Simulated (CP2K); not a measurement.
# NEXAFS of cyclobutanone from linear-response TDDFT

Where do the core excitations of cyclobutanone lie (C K edge), and which settings decide that?

Method: linear-response TDDFT with core-valence separation, all-electron GAPW, in CP2K 2026.2.

**1. The structure**

Bond lengths: O1–C2 1.212 Å, C2–C3 1.541 Å, C3–C4 1.548 Å, C2–C5 1.541 Å, C4–C5 1.548 Å, C3–H6 1.093 Å, C3–H7 1.092 Å, C4–H8 1.094 Å, C4–H9 1.096 Å, C5–H10 1.093 Å, C5–H11 1.092 Å. Angles: O1–C2–C3 134.2°, O1–C2–C5 134.2°, C3–C2–C5 91.6°, C2–C3–C4 86.9°, C2–C3–H6 113.0°, C2–C3–H7 114.6°, C4–C3–H6 114.9°, C4–C3–H7 115.3°, H6–C3–H7 110.4°, C3–C4–C5 91.1°, C3–C4–H8 114.8°, C3–C4–H9 113.4°, C5–C4–H8 114.8°, C5–C4–H9 113.4°.

**2. Geometry**

The start structure is a rough guess, built from the bonding pattern.

run.inp reads:

```
&GLOBAL
  PROJECT mol
  RUN_TYPE GEO_OPT
  PRINT_LEVEL LOW
  PREFERRED_DIAG_LIBRARY SCALAPACK
&END GLOBAL
&MOTION
  &GEO_OPT
    OPTIMIZER BFGS
    MAX_ITER 60
    MAX_FORCE 6.0E-4
    MAX_DR 6.0E-3
    RMS_DR 3.0E-3
  &END GEO_OPT
&END MOTION
&FORCE_EVAL
  &DFT
    BASIS_SET_FILE_NAME BASIS_MOLOPT_UZH
    POTENTIAL_FILE_NAME POTENTIAL_UZH
    CHARGE 0
    &MGRID
      CUTOFF 320
      REL_CUTOFF 40
    &END MGRID
    &SCF
      EPS_SCF 1.0E-6
      MAX_SCF 60
    &END SCF
    &XC
      &XC_FUNCTIONAL PBE
      &END XC_FUNCTIONAL
    &END XC
  &END DFT
  &SUBSYS
    &CELL
      ABC 11 11 11
      PERIODIC XYZ
    &END CELL
    &TOPOLOGY
      &CENTER_COORDINATES
      &END CENTER_COORDINATES
    &END TOPOLOGY
    &COORD
      O     2.243800   -0.407100   -0.643800
      C     1.115700   -0.171400   -0.269300
      C     0.118900    0.977600   -0.518700
      C    -0.970700    0.049000    0.070100
      C     0.107000   -0.909300    0.632800
      H     0.336100    1.868500    0.076600
      H    -0.014300    1.244900   -1.568700
      H    -1.612000    0.513700    0.824900
      H    -1.609100   -0.412300   -0.692300
      H     0.319200   -0.789300    1.698600
      H    -0.034600   -1.964100    0.389700
    &END COORD
    &KIND O
      BASIS_SET TZV2P-MOLOPT-PBE-GTH-q6
      POTENTIAL GTH-PBE-q6
    &END KIND
    &KIND C
      BASIS_SET TZV2P-MOLOPT-PBE-GTH-q4
      POTENTIAL GTH-PBE-q4
    &END KIND
    &KIND H
      BASIS_SET TZV2P-MOLOPT-PBE-GTH-q1
      POTENTIAL GTH-PBE-q1
    &END KIND
  &END SUBSYS
&END FORCE_EVAL
```

On the command line:

```bash
> OMP_NUM_THREADS=4 cp2k.psmp -i run.inp -o run.out
```

Numbers of over 12 decimals in the logs are rounded to 6 here.

Log:

```text
 [... set-up and first SCF ...]
    14 DIIS/Diag.  0.12E-05    0.8     0.00000045       -42.3111725453 -3.91E-12
  *** SCF run converged in    14 steps ***
  Electronic density on regular grids:        -27.9999999424        0.0000000576
  Core density on regular grids:               27.9999999982       -0.0000000018
  Total charge density on r-space grids:        0.0000000558
  Total charge density g-space grids:           0.0000000558
  Overlap energy of the core charge distribution:               2.22438e-06
[...]
Total charge density on r-space grids:        0.0000000900
  Total charge density g-space grids:           0.0000000900
  Overlap energy of the core charge distribution:               2.01021e-06
  Self energy of the core charge distribution:               -103.306353
  Core Hamiltonian energy:                                     31.465253
  Hartree energy:                                              42.121662
  Exchange-correlation energy:                                -12.593888
  Total energy:                                               -42.313325
 ENERGY| Total FORCE_EVAL ( QS ) energy [hartree]            -42.313325
```

Elapsed: 3.3 min, on 4 threads of Arm Neoverse V1, shared host; peak memory 0.81 GiB.

The optimisation converged. Bond lengths (Å): O1–C2 1.213, C2–C3 1.538, C2–C5 1.538, C3–C4 1.561, C4–C5 1.561, C–H 1.095 to 1.099.

**3. C K edge, PBEh(45%), aug-cc-pVDZ**

One atom of each bonding pattern is excited: C2 (bonded to 2 C and O), C3 (bonded to 2 C and 2 H), counted 2 times and C4 (bonded to 2 C and 2 H).

run.inp reads:

```
&GLOBAL
  PROJECT mol
  RUN_TYPE ENERGY
  PRINT_LEVEL LOW
  PREFERRED_DIAG_LIBRARY SCALAPACK
&END GLOBAL
&FORCE_EVAL
  &DFT
    BASIS_SET_FILE_NAME EMSL_BASIS_SETS
    POTENTIAL_FILE_NAME POTENTIAL
    AUTO_BASIS RI_XAS MEDIUM
    CHARGE 0
    &MGRID
      CUTOFF 300
      REL_CUTOFF 50
      NGRIDS 5
    &END MGRID
    &QS
      METHOD GAPW
    &END QS
    &POISSON
      PERIODIC NONE
      PSOLVER WAVELET
    &END POISSON
    &SCF
      SCF_GUESS ATOMIC
      EPS_SCF 1.0E-07
      MAX_SCF 60
    &END SCF
    &XC
      &XC_FUNCTIONAL
        &HYB_GGA_XC_PBEH
          _BETA 0.45
        &END HYB_GGA_XC_PBEH
      &END XC_FUNCTIONAL
      &HF
        FRACTION 0.45
        &MEMORY
          MAX_MEMORY 6000
        &END MEMORY
      &END HF
    &END XC
    &XAS_TDP
      &DONOR_STATES
        DEFINE_EXCITED BY_INDEX
        ATOM_LIST 2 3 4
        STATE_TYPES 1s 1s 1s
        N_SEARCH 5
        LOCALIZE
      &END DONOR_STATES
      TAMM_DANCOFF T
      N_EXCITED 30
      GRID C 150 200
      &KERNEL
        RI_REGION 3
        &XC_FUNCTIONAL
          &HYB_GGA_XC_PBEH
            _BETA 0.45
          &END HYB_GGA_XC_PBEH
        &END XC_FUNCTIONAL
        &EXACT_EXCHANGE
          FRACTION 0.45
        &END EXACT_EXCHANGE
      &END KERNEL
    &END XAS_TDP
    &LOCALIZE
    &END LOCALIZE
  &END DFT
  &SUBSYS
    &CELL
      ABC 13 13 13
      PERIODIC NONE
    &END CELL
    &TOPOLOGY
      &CENTER_COORDINATES
      &END CENTER_COORDINATES
    &END TOPOLOGY
    &COORD
      O     2.270691   -0.362258   -0.587488
      C     1.116872   -0.165043   -0.267961
      C     0.092434    0.930765   -0.606524
      C    -0.974531    0.112468    0.185684
      C     0.106624   -0.934057    0.599981
      H     0.356684    1.904824   -0.170569
      H    -0.081773    1.075102   -1.681426
      H    -1.439217    0.649108    1.019595
      H    -1.766574   -0.302381   -0.447270
      H     0.378017   -0.933657    1.665225
      H    -0.059225   -1.974871    0.290753
    &END COORD
    &KIND O
      BASIS_SET aug-cc-pVDZ
      POTENTIAL ALL
    &END KIND
    &KIND C
      BASIS_SET aug-cc-pVDZ
      POTENTIAL ALL
    &END KIND
    &KIND H
      BASIS_SET aug-cc-pVDZ
      POTENTIAL ALL
    &END KIND
  &END SUBSYS
&END FORCE_EVAL
```

Log:

```text
[banner, memory and clock lines left out]
 [... set-up lines ...]
 [... banner ...]
 TOTAL NUMBERS AND MAXIMUM NUMBERS
  Total number of            - Atomic kinds:                                   3
                             - Atoms:                                         11
                             - Shell sets:                                    70
                             - Shells:                                        75
                             - Primitive Cartesian functions:                127
                             - Cartesian basis functions:                    179
                             - Spherical basis functions:                    169
  Maximum angular momentum of the orbital basis functions:                     2
 SCF PARAMETERS         Density guess:                                    ATOMIC
                        max_scf:                                              60
                        max_scf_history:                                       0
                        max_diis:                                              4
                        eps_scf:                                        1.00E-07
                        eps_scf_history:                                0.00E+00
                        eps_diis:                                       1.00E-01
                        eps_eigval:                                     1.00E-05
                        level_shift [a.u.]:                             0.000000
                        Mixing method:                           DIRECT_P_MIXING
                        No outer SCF
 Extrapolation method: initial_guess
 Number of electrons:                                                         38
 Number of occupied orbitals:                                                 19
 Number of molecular orbitals:                                                19
 Number of orbital functions:                                                169
 Number of independent orbital functions:                                    169
 SCF WAVEFUNCTION OPTIMIZATION
  Step     Update method      Time    Convergence         Total energy    Change
     1 P_Mix/Diag. 0.40E+00    7.6     0.82610457      -232.3420316067 -2.32E+02
     2 P_Mix/Diag. 0.40E+00    2.0     0.31141462      -231.6162238120  7.26E-01
     3 P_Mix/Diag. 0.40E+00    2.1     0.15543209      -231.3011096920  3.15E-01
     4 P_Mix/Diag. 0.40E+00    2.1     0.10633682      -231.1581301739  1.43E-01
     5 P_Mix/Diag. 0.40E+00    2.1     0.07140016      -231.0894357017  6.87E-02
     6 DIIS/Diag.  0.49E-02    2.1     0.05979605      -231.0545492610  3.49E-02
     7 DIIS/Diag.  0.14E-02    2.0     0.00012508      -231.0116365115  4.29E-02
     8 DIIS/Diag.  0.12E-02    2.0     0.00474000      -231.0116375008 -9.89E-07
     9 DIIS/Diag.  0.21E-02    2.1     0.00148755      -231.0116421916 -4.69E-06
    10 DIIS/Diag.  0.35E-03    2.1     0.00036512      -231.0116444537 -2.26E-06
    11 DIIS/Diag.  0.64E-04    2.1     0.00005675      -231.0116445652 -1.12E-07
    12 DIIS/Diag.  0.23E-04    2.0     0.00001290      -231.0116445746 -9.37E-09
    13 DIIS/Diag.  0.60E-05    2.1     0.00000585      -231.0116445751 -5.16E-10
    14 DIIS/Diag.  0.32E-05    2.1     0.00000203      -231.0116445751 -3.03E-11
    15 DIIS/Diag.  0.37E-05    2.1     0.00000131      -231.0116445751 -1.42E-13
    16 DIIS/Diag.  0.32E-06    2.0     0.00000025      -231.0116445751 -5.83E-12
    17 DIIS/Diag.  0.18E-06    2.0     0.00000009      -231.0116445751 -1.99E-13
  *** SCF run converged in    17 steps ***
  Electronic density on regular grids:        -28.6775803732        9.3224196268
  Core density on regular grids:               38.0000000000       -0.0000000000
  Hard and soft densities (Lebedev):         -194.4868896336     -185.1644696074
  Total Rho_soft + Rho1_hard - Rho1_soft      -38.0000003993
  Total charge density (r-space):              -0.0000003993
  Total Rho_soft + Rho0_soft (g-space):        -0.0000004658
  Overlap energy of the core charge distribution:               6.21027e-06
  Self energy of the core charge distribution:               -197.823950
  Core Hamiltonian energy:                                    -32.970483
  Hartree energy:                                              72.171414
  Exchange-correlation energy:                                 -7.695606
  Hartree-Fock Exchange energy:                               -13.973815
  GAPW| Exc from hard and soft atomic rho1:                   -10.582489
  GAPW| local Eh = 1 center integrals:                        -40.136722
  Total energy:                                              -231.011645
  !===========================================================================!
  !                              XAS TDP                                      !
  !    Starting TDDFPT driven X-rays absorption spectroscopy calculations     !
  !===========================================================================!
  # Create and initialize the XAS_TDP environment
 LOCALIZE| The spread relative to a set of orbitals is computed
 LOCALIZE| Orbitals to be localized: Those with index between          1 and        5
 LOCALIZE| Spread defined by the Berry phase operator
 LOCALIZE| Optimal unitary transformation generated by Jacobi algorithm
  XAS_TDP| Reference calculation: Restricted Closed-Shell Kohn-Sham
  XAS_TDP| Tamm-Dancoff Approximation (TDA): On
  XAS_TDP| Transition Dipole Representation: VELOCITY
  XAS_TDP| EPS_PGF_XAS: 1.0E-05 (= EPS_PGF_ORB)
  XAS_TDP| EPS_FILTER: 1.0E-10
  XAS_TDP| Radial Grid(s) Info: Kind,  na,  nr
                                   C, 150, 200
  XAS_TDP| RI Region's Radius:  3.00 Ang
  XAS_TDP| XC Kernel Functional(s) used for the kernel:
 [... set-up lines ...]
  XAS_TDP| Exact Exchange Kernel: Yes
  EXACT_EXCHANGE| Scale: 0.450
  EXACT_EXCHANGE| Potential : Coulomb
  EXACT_EXCHANGE| EPS_SCREENING: 1.0E-08
  XAS_TDP| Overlap matrix occupation:  1.00
  # Localizing core orbitals for better identification
    Spread Functional     sum_in -w_i ln(|z_in|^2)    sum_in w_i(1-|z_in|^2)
                          sum_in w_i(1-|z_in|^2)/n
    Initial Spread (Berry) :                 3.0451292955        2.9849760147
                                             0.5969952029
    Localization by iterative Jacobi rotation
    Localization  for spin   1 converged in      3 iterations
    Spread Functional     sum_in -w_i ln(|z_in|^2)    sum_in w_i(1-|z_in|^2)
                          sum_in w_i(1-|z_in|^2)/n
    Total Spread (Berry) :                   0.4471026649        0.4466494973
                                             0.0893298995
  # Diagonalize localized MOs wrt the KS matrix in the subspace of each excited
    atom for better donor state identification.
  # Assign the relevant subset of the    5  lowest energy MOs to excited atoms
                    Associated    Associated        Distance to   MO spread (Ang^2)
  Spin  MO index    atom index     atom kind    MO center (Ang)   -w_i ln(|z_ij|^2)
     1         2             2             C          9.707E-05           2.755E-02
     1         3             4             C          2.293E-05           2.756E-02
     1         5             3             C          7.417E-06           2.756E-02
  # Integrating the xc kernel on the atomic grids ...
      Excited atom, natoms in RI_REGION:
                 2                   11
                 3                   10
                 4                   10
  # Computing the RI 3-center Coulomb integrals ...
  # Computing the RI 3-center Exchange integrals for batch    1(/   2) of 2 atoms of kind: C
  # Start of calculations for donor state of type 1s for atom   3 of kind C
    The following localized MO(s) have been associated with the donor state(s)
    based on the overlap with the components of a minimal STO basis:
                                             Spin   MO index     overlap(sum)
                                                1          5          0.99103
    The next best overlap for spin 1 is 0.00000 for MO with index    1
    Mulliken population analysis retricted to the associated MO(s) yields:
                                                  Spin  MO index     charge
                                                     1         5      0.991
    Calculations done:
    First singlet XAS excitation energy (eV):                282.764833
  # Start of calculations for donor state of type 1s for atom   4 of kind C
    The following localized MO(s) have been associated with the donor state(s)
    based on the overlap with the components of a minimal STO basis:
                                             Spin   MO index     overlap(sum)
                                                1          3          0.99197
    The next best overlap for spin 1 is 0.00000 for MO with index    1
    Mulliken population analysis retricted to the associated MO(s) yields:
                                                  Spin  MO index     charge
                                                     1         3      0.992
    Calculations done:
    First singlet XAS excitation energy (eV):                283.488595
  # Computing the RI 3-center Exchange integrals for batch    2(/   2) of 1 atoms of kind: C
  # Start of calculations for donor state of type 1s for atom   2 of kind C
    The following localized MO(s) have been associated with the donor state(s)
    based on the overlap with the components of a minimal STO basis:
                                             Spin   MO index     overlap(sum)
                                                1          2          0.99520
    The next best overlap for spin 1 is 0.00000 for MO with index    1
    Mulliken population analysis retricted to the associated MO(s) yields:
                                                  Spin  MO index     charge
                                                     1         2      0.995
    Calculations done:
    First singlet XAS excitation energy (eV):                281.789163
  !===========================================================================!
  !     End of TDDFPT driven X-rays absorption spectroscopy calculations      !
  !===========================================================================!
 ENERGY| Total FORCE_EVAL ( QS ) energy [hartree]           -231.011645
```

The job ended after 52 s (4 threads; peak memory 1.9 GiB).

169 basis functions. The leading line of an atom is its first one with 35 % of the strongest within 2.5 eV of its lowest line over the strength cut. The first lines with a strength over 0.0015, states within 0.01 eV together:

| atom | energy (eV) | states | strength, one atom |
| --- | --- | --- | --- |
| C2 (bonded to 2 C and O) | 281.79 | 1 | 0.0697 |
|  | 287.48 | 1 | 0.0046 |
|  | 287.63 | 1 | 0.0054 |
|  | 288.48 | 1 | 0.0034 |
|  | 288.65 | 1 | 0.0216 |
|  | 288.73 | 1 | 0.0024 |
|  | 289.82 | 1 | 0.0019 |
| C3 (bonded to 2 C and 2 H), 2 alike | 284.11 | 1 | 0.0079 |
|  | 284.74 | 1 | 0.0164 |
|  | 284.91 | 1 | 0.0175 |
|  | 285.90 | 1 | 0.0150 |
|  | 286.03 | 1 | 0.0059 |
|  | 286.15 | 1 | 0.0031 |
|  | 286.39 | 1 | 0.0103 |
| C4 (bonded to 2 C and 2 H) | 283.49 | 1 | 0.0039 |
|  | 284.06 | 1 | 0.0076 |
|  | 284.89 | 1 | 0.0157 |
|  | 285.04 | 2 | 0.0113 |
|  | 285.95 | 1 | 0.0093 |
|  | 286.28 | 2 | 0.0091 |
|  | 286.32 | 1 | 0.0225 |

On this uncorrected scale the thresholds (GW2X ionisation energy less its shift, from the run below) lie at C2 288.6, C3 286.3 and C4 286.3 eV; lines above them are discretised continuum.

Broadened with Gaussians of full width 0.5 eV, alike atoms added (oscillator strength per eV; rows of zeros left out):

| E (eV) | sum | C2 | C3 | C4 |
| --- | --- | --- | --- | --- |
| 281.25 | 0.005 | 0.005 | 0.000 | 0.000 |
| 281.50 | 0.052 | 0.052 | 0.000 | 0.000 |
| 281.75 | 0.128 | 0.128 | 0.000 | 0.000 |
| 282.00 | 0.080 | 0.080 | 0.000 | 0.000 |
| 282.25 | 0.013 | 0.013 | 0.000 | 0.000 |
| 282.50 | 0.002 | 0.001 | 0.002 | 0.000 |
| 282.75 | 0.003 | 0.000 | 0.003 | 0.000 |
| 283.00 | 0.002 | 0.000 | 0.002 | 0.001 |
| 283.25 | 0.004 | 0.000 | 0.000 | 0.004 |
| 283.50 | 0.008 | 0.000 | 0.001 | 0.008 |
| 283.75 | 0.016 | 0.000 | 0.007 | 0.008 |
| 284.00 | 0.040 | 0.000 | 0.026 | 0.014 |
| 284.25 | 0.039 | 0.000 | 0.029 | 0.010 |
| 284.50 | 0.057 | 0.000 | 0.049 | 0.008 |
| 284.75 | 0.143 | 0.000 | 0.111 | 0.032 |
| 285.00 | 0.136 | 0.000 | 0.090 | 0.046 |
| 285.25 | 0.044 | 0.000 | 0.024 | 0.020 |
| 285.50 | 0.018 | 0.000 | 0.013 | 0.004 |
| 285.75 | 0.069 | 0.000 | 0.056 | 0.013 |
| 286.00 | 0.128 | 0.000 | 0.088 | 0.040 |
| 286.25 | 0.151 | 0.000 | 0.070 | 0.080 |
| 286.50 | 0.128 | 0.000 | 0.052 | 0.076 |
| 286.75 | 0.067 | 0.000 | 0.033 | 0.034 |
| 287.00 | 0.071 | 0.001 | 0.043 | 0.028 |
| 287.25 | 0.130 | 0.007 | 0.087 | 0.036 |
| 287.50 | 0.112 | 0.018 | 0.075 | 0.019 |
| 287.75 | 0.049 | 0.013 | 0.032 | 0.004 |
| 288.00 | 0.034 | 0.004 | 0.028 | 0.003 |
| 288.25 | 0.083 | 0.012 | 0.060 | 0.011 |
| 288.50 | 0.141 | 0.042 | 0.078 | 0.020 |
| 288.75 | 0.106 | 0.047 | 0.042 | 0.017 |
| 289.00 | 0.037 | 0.015 | 0.011 | 0.011 |
| 289.25 | 0.014 | 0.001 | 0.008 | 0.005 |
| 289.50 | 0.017 | 0.002 | 0.013 | 0.002 |
| 289.75 | 0.021 | 0.010 | 0.010 | 0.002 |
| 290.00 | 0.021 | 0.017 | 0.003 | 0.001 |
| 290.25 | 0.021 | 0.018 | 0.002 | 0.001 |
| 290.50 | 0.026 | 0.021 | 0.004 | 0.001 |
| 290.75 | 0.059 | 0.025 | 0.025 | 0.010 |
| 291.00 | 0.119 | 0.041 | 0.051 | 0.027 |

[end of part 1 of 3]

[Banner, clock and machine lines of the logs are left out without a mark of their own.]

[Logs are printed without paths, hosts, clocks, repeated set-up lines and the standing remarks that a program may print on its own settings, such as how far it seeks lower states.]

[Hosts, paths, dates, database ids (printed as entryN), source tags and the programs' standing remarks are cut or masked in the printed files.]
